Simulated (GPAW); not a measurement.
# Calculated records

**Screening of a field by Li/Ni(100)**

The cell holds 5 atoms: 4 Ni and 1 Li. Its edges and angles: a = 2.489 Å, b = 2.489 Å, c = 21.256 Å, α = 90.0°, β = 90.0°, γ = 90.0°. Vacuum lies along c.

```xyz
5
Lattice="2.4890 0.0000 0.0000 0.0000 2.4890 0.0000 0.0000 0.0000 21.2558" Properties=species:S:1:pos:R:3
Ni    1.2445    1.2445    7.0000
Ni    0.0000    0.0000    8.7600
Ni    1.2445    1.2445   10.5443
Ni    0.0000    0.0000   12.2895
Li    1.2445    1.2445   14.0926
```

- method: GPAW, PAW setups; slab in vacuum (and 1 further level or step)
- program: GPAW 26.7.0
- settings of one run: mode pw, cutoff 400 eV, PBE, k mesh (13, 13), fermi-dirac smearing, smearing width 0.1 eV, nbands 300, dipole on, probe 4.8 Å, collinear spin, starting moments 0.7 0.7 0.7 0.7 0 μB
- cost: 9 runs, 4.1 h in all on 1 thread of Arm Neoverse V2, shared host (the runs of this entry)
- notes: One magnetic start was tried; another order may lie lower. The in-plane lattice was kept as typed, which isn’t the functional’s own and leaves some strain; spin-orbit coupling and temperature are left out.
- work function, upper and lower face: 3.420 and 4.938 eV
- dipole along the normal: 0.0519 e Å

With plane waves and PBE the work function is 3.42 eV on the upper face and 4.94 eV on the lower. The two faces differ by 1.5 eV, the step that the slab's dipole makes (e p/(ε0 A) gives 1.5 eV), so the dipole layer is needed.

[Logs are printed without paths, hosts, clocks, repeated set-up lines and the standing remarks that a program may print on its own settings, such as how far it seeks lower states.]

[Hosts, paths, dates, database ids (printed as entryN), source tags and the programs' standing remarks are cut or masked in the printed files.]
